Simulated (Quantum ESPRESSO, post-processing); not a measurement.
# puckered GeS, 1 layer, stepped through biaxial strain, part 7 of 7

Aim: how the results for puckered GeS, 1 layer change with biaxial strain.

Quantum ESPRESSO 7.5; plane-wave DFT, PBE, GBRV ultrasoft pseudopotentials.

So far. Step 7 (Relaxation with pw.x, -3 %): The relaxation lowers the energy by 8 meV an atom. Step 9 (Relaxing the ions, 3 %): The relaxation lowers the energy by 7 meV an atom.

## Step 11: Relaxing the ions, 4 %

Input file m8.relax.in:

```
&control
  prefix = 'm8.relax'
  outdir = './out'
  pseudo_dir = './pseudo'
  nstep = 40
  forc_conv_thr = 0.0003
  calculation = 'relax'
  tstress = .true.
/
&system
  ibrav = 0
  nat = 4
  ntyp = 2
  ecutwfc = 50
  ecutrho = 250
  occupations = 'smearing'
  smearing = 'fd'
  degauss = 0.002
/
&electrons
  conv_thr = 1e-09
  mixing_beta = 0.4
  electron_maxstep = 120
  mixing_mode = 'plain'
/
&ions
/
ATOMIC_SPECIES
  Ge  72.6300  ge_pbe_v1.4.uspp.F.UPF
  S   32.0600  s_pbe_v1.4.uspp.F.UPF
CELL_PARAMETERS angstrom
  4.69520297480000 0.00000000000000 0.00000000000000
  0.00000000000000 3.78600873248000 0.00000000000000
  0.00000000000000 0.00000000000000 17.44000000000000
ATOMIC_POSITIONS crystal
  Ge  0.068135627500 0.000000000000 0.426337155400
  S   0.431864372500 0.500000000000 0.439249835700
  S   0.931864372500 0.000000000000 0.560750164300
  Ge  0.568135627500 0.500000000000 0.573662844600
K_POINTS automatic
  8 8 1 0 0 0
```

Run with:

```sh
OMP_NUM_THREADS=1 mpirun -n 4 pw.x -nk 4 -in m8.relax.in > m8.relax.out
```

Log:

```text
[banner, memory and clock lines left out]
Program PWSCF v.7.5 starts
[...]
Message from routine setup:
[...]
number of electrons       =        40.00
     number of Kohn-Sham states=           24
     kinetic-energy cutoff     =      50.0000  Ry
     charge density cutoff     =     250.0000  Ry
[...]
number of k points=    25  Fermi-Dirac smearing, width (Ry)=  0.0020
[...]
Dense  grid:   139601 G-vectors     FFT dimensions: (  48,  40, 180)
[...]
negative rho (up, down):  1.733E-04 0.000E+00
     Starting wfcs are   26 randomized atomic wfcs
[...]
negative rho (up, down):  2.236E-04 0.000E+00
[...]
estimated scf accuracy    <       0.17702201 Ry
[...]
negative rho (up, down):  2.644E-04 0.000E+00
[...]
estimated scf accuracy    <       0.01910645 Ry
[...]
negative rho (up, down):  3.173E-04 0.000E+00
[...]
estimated scf accuracy    <       0.00462140 Ry
[...]
negative rho (up, down):  3.369E-04 0.000E+00
[...]
estimated scf accuracy    <       0.00041616 Ry
[...]
negative rho (up, down):  3.447E-04 0.000E+00
[...]
estimated scf accuracy    <       0.00002300 Ry
[...]
negative rho (up, down):  3.494E-04 0.000E+00
[...]
estimated scf accuracy    <       0.00000177 Ry
[...]
negative rho (up, down):  3.521E-04 0.000E+00
[...]
estimated scf accuracy    <       0.00000055 Ry
[...]
negative rho (up, down):  3.537E-04 0.000E+00
[...]
estimated scf accuracy    <       0.00000027 Ry
[...]
negative rho (up, down):  3.548E-04 0.000E+00
[...]
estimated scf accuracy    <          8.9E-09 Ry
[...]
negative rho (up, down):  3.555E-04 0.000E+00
[...]
estimated scf accuracy    <          2.3E-09 Ry
[...]
negative rho (up, down):  3.566E-04 0.000E+00
[...]
the Fermi energy is    -0.9851 ev
!    total energy              =    -475.55856829 Ry
     estimated scf accuracy    <          2.2E-11 Ry
     smearing contrib. (-TS)   =      -0.00000000 Ry
     internal energy E=F+TS    =    -475.55856829 Ry
[...]
one-electron contribution =   -1252.31150027 Ry
     hartree contribution      =     644.84372209 Ry
     xc contribution           =    -133.13012279 Ry
     ewald contribution        =     265.03933268 Ry
     convergence has been achieved in  11 iterations
     negative rho (up, down):  3.566E-04 0.000E+00
[...]
Total force =     0.035123     Total SCF correction =     0.000018
[...]
negative rho (up, down):  3.566E-04 0.000E+00
[...]
negative rho (up, down):  3.601E-04 0.000E+00
[...]
negative rho (up, down):  3.587E-04 0.000E+00
[...]
estimated scf accuracy    <       0.00006452 Ry
[...]
negative rho (up, down):  3.583E-04 0.000E+00
[...]
estimated scf accuracy    <       0.00000959 Ry
[...]
negative rho (up, down):  3.575E-04 0.000E+00
[...]
estimated scf accuracy    <       0.00000200 Ry
[...]
negative rho (up, down):  3.573E-04 0.000E+00
[...]
estimated scf accuracy    <       0.00000018 Ry
[...]
negative rho (up, down):  3.573E-04 0.000E+00
[...]
estimated scf accuracy    <       0.00000009 Ry
[...]
negative rho (up, down):  3.573E-04 0.000E+00
[...]
estimated scf accuracy    <          1.4E-09 Ry
[...]
negative rho (up, down):  3.574E-04 0.000E+00
[...]
the Fermi energy is    -0.9775 ev
!    total energy              =    -475.55969187 Ry
     estimated scf accuracy    <          1.6E-10 Ry
     smearing contrib. (-TS)   =      -0.00000000 Ry
     internal energy E=F+TS    =    -475.55969187 Ry
[...]
one-electron contribution =   -1254.81658369 Ry
     hartree contribution      =     646.08646112 Ry
     xc contribution           =    -133.14205917 Ry
     ewald contribution        =     266.31248986 Ry
     convergence has been achieved in   7 iterations
     negative rho (up, down):  3.574E-04 0.000E+00
[...]
Total force =     0.028869     Total SCF correction =     0.000041
[...]
negative rho (up, down):  3.574E-04 0.000E+00
[...]
WARNING: bfgs curvature condition failed, Theta= 0.974
[...]
negative rho (up, down):  3.613E-04 0.000E+00
[...]
negative rho (up, down):  3.599E-04 0.000E+00
[...]
estimated scf accuracy    <       0.00007806 Ry
[...]
negative rho (up, down):  3.596E-04 0.000E+00
[...]
estimated scf accuracy    <       0.00001155 Ry
[...]
negative rho (up, down):  3.589E-04 0.000E+00
[...]
estimated scf accuracy    <       0.00000249 Ry
[...]
negative rho (up, down):  3.587E-04 0.000E+00
[...]
estimated scf accuracy    <       0.00000023 Ry
[...]
negative rho (up, down):  3.588E-04 0.000E+00
[...]
estimated scf accuracy    <       0.00000017 Ry
[...]
negative rho (up, down):  3.588E-04 0.000E+00
[...]
estimated scf accuracy    <          1.8E-09 Ry
[...]
negative rho (up, down):  3.589E-04 0.000E+00
[...]
estimated scf accuracy    <          5.5E-10 Ry
[...]
negative rho (up, down):  3.589E-04 0.000E+00
[...]
the Fermi energy is    -0.9688 ev
!    total energy              =    -475.56067690 Ry
     estimated scf accuracy    <          1.9E-11 Ry
     smearing contrib. (-TS)   =      -0.00000000 Ry
     internal energy E=F+TS    =    -475.56067690 Ry
[...]
one-electron contribution =   -1257.50752411 Ry
     hartree contribution      =     647.42086820 Ry
     xc contribution           =    -133.15522854 Ry
     ewald contribution        =     267.68120755 Ry
     convergence has been achieved in   8 iterations
     negative rho (up, down):  3.589E-04 0.000E+00
[...]
Total force =     0.021680     Total SCF correction =     0.000006
[...]
negative rho (up, down):  3.589E-04 0.000E+00
[...]
negative rho (up, down):  3.630E-04 0.000E+00
[...]
negative rho (up, down):  3.612E-04 0.000E+00
[...]
estimated scf accuracy    <       0.00017890 Ry
[...]
negative rho (up, down):  3.611E-04 0.000E+00
[...]
estimated scf accuracy    <       0.00002516 Ry
[...]
negative rho (up, down):  3.604E-04 0.000E+00
[...]
estimated scf accuracy    <       0.00000540 Ry
[...]
negative rho (up, down):  3.604E-04 0.000E+00
[...]
estimated scf accuracy    <       0.00000049 Ry
[...]
negative rho (up, down):  3.605E-04 0.000E+00
[...]
estimated scf accuracy    <       0.00000014 Ry
[...]
negative rho (up, down):  3.606E-04 0.000E+00
[...]
estimated scf accuracy    <       0.00000002 Ry
[...]
negative rho (up, down):  3.607E-04 0.000E+00
[...]
estimated scf accuracy    <          3.4E-09 Ry
[...]
negative rho (up, down):  3.608E-04 0.000E+00
[...]
estimated scf accuracy    <          9.4E-10 Ry
[...]
negative rho (up, down):  3.608E-04 0.000E+00
[...]
estimated scf accuracy    <          1.9E-10 Ry
[...]
negative rho (up, down):  3.609E-04 0.000E+00
[...]
the Fermi energy is    -0.9539 ev
!    total energy              =    -475.56162603 Ry
     estimated scf accuracy    <          1.8E-11 Ry
     smearing contrib. (-TS)   =      -0.00000000 Ry
     internal energy E=F+TS    =    -475.56162603 Ry
[...]
one-electron contribution =   -1261.45555638 Ry
     hartree contribution      =     649.37774527 Ry
     xc contribution           =    -133.17518367 Ry
     ewald contribution        =     269.69136875 Ry
     convergence has been achieved in  10 iterations
     negative rho (up, down):  3.609E-04 0.000E+00
[...]
Total force =     0.010485     Total SCF correction =     0.000033
[...]
negative rho (up, down):  3.609E-04 0.000E+00
[...]
negative rho (up, down):  3.644E-04 0.000E+00
[...]
negative rho (up, down):  3.629E-04 0.000E+00
[...]
estimated scf accuracy    <       0.00014603 Ry
[...]
negative rho (up, down):  3.627E-04 0.000E+00
[...]
estimated scf accuracy    <       0.00002015 Ry
[...]
negative rho (up, down):  3.621E-04 0.000E+00
[...]
estimated scf accuracy    <       0.00000436 Ry
[...]
negative rho (up, down):  3.621E-04 0.000E+00
[...]
estimated scf accuracy    <       0.00000038 Ry
[...]
negative rho (up, down):  3.622E-04 0.000E+00
[...]
estimated scf accuracy    <       0.00000010 Ry
[...]
negative rho (up, down):  3.623E-04 0.000E+00
[...]
estimated scf accuracy    <       0.00000001 Ry
[...]
negative rho (up, down):  3.623E-04 0.000E+00
[...]
estimated scf accuracy    <          2.3E-09 Ry
[...]
negative rho (up, down):  3.624E-04 0.000E+00
[...]
estimated scf accuracy    <          9.3E-10 Ry
[...]
negative rho (up, down):  3.624E-04 0.000E+00
[...]
estimated scf accuracy    <          1.4E-10 Ry
[...]
negative rho (up, down):  3.625E-04 0.000E+00
[...]
the Fermi energy is    -0.9370 ev
!    total energy              =    -475.56190154 Ry
     estimated scf accuracy    <          1.0E-11 Ry
     smearing contrib. (-TS)   =      -0.00000000 Ry
     internal energy E=F+TS    =    -475.56190154 Ry
[...]
one-electron contribution =   -1264.93926972 Ry
     hartree contribution      =     651.10354237 Ry
     xc contribution           =    -133.19363975 Ry
     ewald contribution        =     271.46746557 Ry
     convergence has been achieved in  10 iterations
     negative rho (up, down):  3.625E-04 0.000E+00
[...]
Total force =     0.002429     Total SCF correction =     0.000024
[...]
negative rho (up, down):  3.625E-04 0.000E+00
[...]
negative rho (up, down):  3.617E-04 0.000E+00
[...]
negative rho (up, down):  3.619E-04 0.000E+00
[...]
estimated scf accuracy    <       0.00000037 Ry
[...]
negative rho (up, down):  3.620E-04 0.000E+00
[...]
estimated scf accuracy    <       0.00000006 Ry
[...]
negative rho (up, down):  3.622E-04 0.000E+00
[...]
estimated scf accuracy    <       0.00000001 Ry
[...]
negative rho (up, down):  3.622E-04 0.000E+00
[...]
estimated scf accuracy    <          1.5E-09 Ry
[...]
negative rho (up, down):  3.622E-04 0.000E+00
[...]
estimated scf accuracy    <          2.3E-10 Ry
[...]
negative rho (up, down):  3.622E-04 0.000E+00
[...]
estimated scf accuracy    <          8.7E-11 Ry
[...]
negative rho (up, down):  3.622E-04 0.000E+00
[...]
the Fermi energy is    -0.9374 ev
!    total energy              =    -475.56190735 Ry
     estimated scf accuracy    <          2.9E-12 Ry
     smearing contrib. (-TS)   =      -0.00000000 Ry
     internal energy E=F+TS    =    -475.56190735 Ry
[...]
one-electron contribution =   -1264.68980588 Ry
     hartree contribution      =     650.97998756 Ry
     xc contribution           =    -133.19292375 Ry
     ewald contribution        =     271.34083472 Ry
     convergence has been achieved in   7 iterations
     negative rho (up, down):  3.622E-04 0.000E+00
[...]
Total force =     0.002270     Total SCF correction =     0.000010
[...]
negative rho (up, down):  3.622E-04 0.000E+00
[...]
WARNING: bfgs curvature condition failed, Theta= 0.957
[...]
negative rho (up, down):  3.612E-04 0.000E+00
[...]
negative rho (up, down):  3.615E-04 0.000E+00
[...]
estimated scf accuracy    <       0.00000030 Ry
[...]
negative rho (up, down):  3.617E-04 0.000E+00
[...]
estimated scf accuracy    <       0.00000006 Ry
[...]
negative rho (up, down):  3.619E-04 0.000E+00
[...]
estimated scf accuracy    <       0.00000002 Ry
[...]
negative rho (up, down):  3.619E-04 0.000E+00
[...]
estimated scf accuracy    <          1.4E-09 Ry
[...]
negative rho (up, down):  3.619E-04 0.000E+00
[...]
estimated scf accuracy    <          1.1E-10 Ry
[...]
negative rho (up, down):  3.619E-04 0.000E+00
[...]
estimated scf accuracy    <          5.0E-11 Ry
[...]
negative rho (up, down):  3.619E-04 0.000E+00
[...]
the Fermi energy is    -0.9374 ev
!    total energy              =    -475.56191454 Ry
     estimated scf accuracy    <          1.2E-12 Ry
     smearing contrib. (-TS)   =      -0.00000000 Ry
     internal energy E=F+TS    =    -475.56191454 Ry
[...]
one-electron contribution =   -1264.44622332 Ry
     hartree contribution      =     650.85932093 Ry
     xc contribution           =    -133.19249637 Ry
     ewald contribution        =     271.21748422 Ry
     convergence has been achieved in   7 iterations
     negative rho (up, down):  3.619E-04 0.000E+00
[...]
Total force =     0.002126     Total SCF correction =     0.000003
[...]
negative rho (up, down):  3.619E-04 0.000E+00
[...]
negative rho (up, down):  3.604E-04 0.000E+00
[...]
negative rho (up, down):  3.608E-04 0.000E+00
[...]
estimated scf accuracy    <       0.00000057 Ry
[...]
negative rho (up, down):  3.611E-04 0.000E+00
[...]
estimated scf accuracy    <       0.00000013 Ry
[...]
negative rho (up, down):  3.614E-04 0.000E+00
[...]
estimated scf accuracy    <       0.00000004 Ry
[...]
negative rho (up, down):  3.614E-04 0.000E+00
[...]
estimated scf accuracy    <          2.2E-09 Ry
[...]
negative rho (up, down):  3.614E-04 0.000E+00
[...]
estimated scf accuracy    <          1.7E-10 Ry
[...]
negative rho (up, down):  3.614E-04 0.000E+00
[...]
estimated scf accuracy    <          5.0E-11 Ry
[...]
negative rho (up, down):  3.614E-04 0.000E+00
[...]
the Fermi energy is    -0.9369 ev
!    total energy              =    -475.56192546 Ry
     estimated scf accuracy    <          2.0E-12 Ry
     smearing contrib. (-TS)   =      -0.00000000 Ry
     internal energy E=F+TS    =    -475.56192546 Ry
[...]
one-electron contribution =   -1264.12209687 Ry
     hartree contribution      =     650.69876819 Ry
     xc contribution           =    -133.19218236 Ry
     ewald contribution        =     271.05358558 Ry
     convergence has been achieved in   7 iterations
     negative rho (up, down):  3.614E-04 0.000E+00
[...]
Total force =     0.001946     Total SCF correction =     0.000004
[...]
negative rho (up, down):  3.614E-04 0.000E+00
[...]
negative rho (up, down):  3.592E-04 0.000E+00
[...]
negative rho (up, down):  3.598E-04 0.000E+00
[...]
estimated scf accuracy    <       0.00000121 Ry
[...]
negative rho (up, down):  3.602E-04 0.000E+00
[...]
estimated scf accuracy    <       0.00000030 Ry
[...]
negative rho (up, down):  3.606E-04 0.000E+00
[...]
estimated scf accuracy    <       0.00000008 Ry
[...]
negative rho (up, down):  3.607E-04 0.000E+00
[...]
estimated scf accuracy    <          3.4E-09 Ry
[...]
negative rho (up, down):  3.607E-04 0.000E+00
[...]
estimated scf accuracy    <          3.2E-10 Ry
[...]
negative rho (up, down):  3.607E-04 0.000E+00
[...]
estimated scf accuracy    <          5.6E-11 Ry
[...]
negative rho (up, down):  3.607E-04 0.000E+00
[...]
```

It took 8.7 min on 4 MPI ranks of Arm Neoverse V1, shared host; peak memory 1 GiB; 35 min of CPU time.

Relaxation path:

| step | energy less that of the first step (eV) | largest force (eV/Å) |
| --- | --- | --- |
| 1 | 0.0000 | 0.4939 |
| 2 | -0.0153 | 0.4024 |
| 3 | -0.0287 | 0.2981 |
| 4 | -0.0416 | 0.1375 |
| 5 | -0.0454 | 0.0368 |
| 6 | -0.0454 | 0.0323 |
| 7 | -0.0455 | 0.0282 |
| 8 | -0.0457 | 0.0264 |
| 9 | -0.0459 | 0.0253 |
| 10 | -0.0461 | 0.0220 |
| 11 | -0.0464 | 0.0152 |
| 12 | -0.0464 | 0.0086 |
| 13 | -0.0464 | 0.0064 |

The atoms that moved most (Å):

| atom | dx | dy | dz | length |
| --- | --- | --- | --- | --- |
| S2 | -0.049 | 0.000 | 0.031 | 0.057 |
| S3 | -0.049 | 0.000 | -0.031 | 0.057 |
| Ge4 | 0.049 | 0.000 | -0.012 | 0.050 |
| Ge1 | 0.049 | 0.000 | 0.012 | 0.050 |

Final coordinates:

```xyz
4
Lattice="4.6952 0.0000 0.0000 0.0000 3.7860 0.0000 0.0000 0.0000 17.4400" Properties=species:S:1:pos:R:3
Ge    0.3685    0.0000    7.4478
S     1.9791    1.8930    7.6911
S     4.3267    0.0000    9.7489
Ge    2.7161    1.8930    9.9922
```

The relaxation lowers the energy by 12 meV an atom.

This step gave:

| Quantity | Value |
| --- | --- |
| free energy | -6470.3504 eV |
| Fermi energy | -0.9286 eV |

## Step 12: Ground state, 4 %

Input file m8.scf.in:

```
&control
  prefix = 'm8.scf'
  outdir = './out'
  pseudo_dir = './pseudo'
  calculation = 'scf'
  tprnfor = .true.
/
&system
  ibrav = 0
  nat = 4
  ntyp = 2
  ecutwfc = 40
  ecutrho = 200
  occupations = 'smearing'
  smearing = 'fd'
  degauss = 0.002
  nbnd = 24
/
&electrons
  conv_thr = 1e-09
  mixing_beta = 0.4
  electron_maxstep = 120
  mixing_mode = 'plain'
/
ATOMIC_SPECIES
  Ge  72.6300  ge_pbe_v1.4.uspp.F.UPF
  S   32.0600  s_pbe_v1.4.uspp.F.UPF
CELL_PARAMETERS angstrom
  4.69520297480000 0.00000000000000 0.00000000000000
  0.00000000000000 3.78600873248000 0.00000000000000
  0.00000000000000 0.00000000000000 17.44000000000000
ATOMIC_POSITIONS crystal
  Ge  0.078482122100 0.000000000000 0.427053393400
  S   0.421517877900 0.500000000000 0.441004808200
  S   0.921517877900 0.000000000000 0.558995191800
  Ge  0.578482122100 0.500000000000 0.572946606600
K_POINTS automatic
  8 8 1 0 0 0
```

Run with:

```sh
OMP_NUM_THREADS=1 mpirun -n 4 pw.x -nk 4 -in m8.scf.in > m8.scf.out
```

Log:

```text
[banner, memory and clock lines left out]
Program PWSCF v.7.5 starts
[...]
Message from routine setup:
[...]
number of electrons       =        40.00
     number of Kohn-Sham states=           24
     kinetic-energy cutoff     =      40.0000  Ry
     charge density cutoff     =     200.0000  Ry
[...]
number of k points=    25  Fermi-Dirac smearing, width (Ry)=  0.0020
[...]
Dense  grid:    99831 G-vectors     FFT dimensions: (  40,  36, 150)
[...]
negative rho (up, down):  2.531E-04 0.000E+00
     Starting wfcs are   26 randomized atomic wfcs
[...]
negative rho (up, down):  1.199E-04 0.000E+00
[...]
estimated scf accuracy    <       0.16008623 Ry
[...]
negative rho (up, down):  4.803E-05 0.000E+00
[...]
estimated scf accuracy    <       0.01735963 Ry
[...]
negative rho (up, down):  8.321E-05 0.000E+00
[...]
estimated scf accuracy    <       0.00444916 Ry
[...]
negative rho (up, down):  7.235E-05 0.000E+00
[...]
estimated scf accuracy    <       0.00032222 Ry
[...]
negative rho (up, down):  5.856E-05 0.000E+00
[...]
estimated scf accuracy    <       0.00002390 Ry
[...]
negative rho (up, down):  5.530E-05 0.000E+00
[...]
estimated scf accuracy    <       0.00000143 Ry
[...]
negative rho (up, down):  5.599E-05 0.000E+00
[...]
estimated scf accuracy    <       0.00000039 Ry
[...]
negative rho (up, down):  5.769E-05 0.000E+00
[...]
estimated scf accuracy    <       0.00000010 Ry
[...]
negative rho (up, down):  5.917E-05 0.000E+00
[...]
estimated scf accuracy    <       0.00000002 Ry
[...]
negative rho (up, down):  6.025E-05 0.000E+00
[...]
estimated scf accuracy    <          8.6E-09 Ry
[...]
negative rho (up, down):  6.096E-05 0.000E+00
[...]
estimated scf accuracy    <          1.8E-09 Ry
[...]
negative rho (up, down):  6.210E-05 0.000E+00
[...]
the Fermi energy is    -0.9281 ev
!    total energy              =    -475.56113617 Ry
     estimated scf accuracy    <          1.7E-10 Ry
     smearing contrib. (-TS)   =      -0.00000000 Ry
     internal energy E=F+TS    =    -475.56113617 Ry
[...]
one-electron contribution =   -1261.82918843 Ry
     hartree contribution      =     649.56613962 Ry
     xc contribution           =    -133.19479618 Ry
     ewald contribution        =     269.89670882 Ry
     convergence has been achieved in  12 iterations
     negative rho (up, down):  6.210E-05 0.000E+00
[...]
Total force =     0.000585     Total SCF correction =     0.000044
[...]
```

Run time: 39 s. Hardware: 4 MPI ranks; peak memory 0.57 GiB.

This step gave:

```
free energy                          : -6470.3389 eV
Fermi energy                         : -0.9281 eV
valence top, on the run's zero       : -1.928 eV
conduction bottom, on the run's zero : -0.03282 eV
gap by band count                    : 1.895 eV
```

## Step 13: The series side by side

The series in one table, energies over the lowest:

| biaxial strain | energy (eV) | gap along the path (eV) | upper vacuum level over the valence top of the mesh (eV) | lower vacuum level over that top (eV) |
| --- | --- | --- | --- | --- |
| -4 % | 0.0915 | 1.19 | 4.654 | 4.654 |
| -3 % | 0.0499 | 1.351 | 4.783 | 4.783 |
| -2 % | 0.0217 | 1.507 | 4.906 | 4.906 |
| -1 % | 0.0056 | 1.665 | 5.03 | 5.03 |
| 0 % | 0.0000 | 1.777 | 5.118 | 5.118 |
| 1 % | 0.0040 | 1.841 | 5.156 | 5.156 |
| 2 % | 0.0163 | 1.899 | 5.18 | 5.18 |
| 3 % | 0.0358 | 1.947 | 5.194 | 5.194 |
| 4 % | 0.0618 | 1.895 | 5.212 | 5.212 |

## Step 14: The arithmetic

A parabola through the energies within ±2 % has E = 47.40 eV × ε² -0.124 eV × ε; for the curvature, over A = 16.435 Å² this is 47.40 × 1/16.435 × 16.02 = 46 N/m.

## Step 15: What came out

```yaml
c11_c22_2_c12: 46 N/m
gap_along_the_path_at_minus_4_and_at_4: 1.19, 1.89 eV
upper_vacuum_level_over_the_valence_top_of_the_mesh_at_minus_4_and_at_4: 4.65, 5.21 eV
lower_vacuum_level_over_that_top_at_minus_4_and_at_4: 4.65, 5.21 eV
```

What this shows: The series holds 9 members; (C11 + C22)/2 + C12: 46 N/m (PBE, GBRV ultrasoft). The energy is lowest near zero strain. From -4 % to 4 % the gap along the path goes from 1.19 to 1.89 eV by way of 1.95 at 3 %. From -4 % to 4 % the upper vacuum level over the valence top of the mesh rises from 4.65 to 5.21 eV. From -4 % to 4 % the lower vacuum level over that top rises from 4.65 to 5.21 eV. Semilocal gaps are too small; the 1×1 cell can't ripple over many cells under compression as a free sheet would. No spin-orbit coupling.

[Logs are printed without paths, hosts, clocks, repeated set-up lines and the standing remarks that a program may print on its own settings, such as how far it seeks lower states.]

[Hosts, paths, dates, database ids (printed as entryN), source tags and the programs' standing remarks are cut or masked in the printed files.]

[Maps of the electrostatic potential energy from the unnamed code leave out the sawtooth potential of an applied field or a dipole correction, so their vacuum need not be flat; planar profiles and work functions include it.]
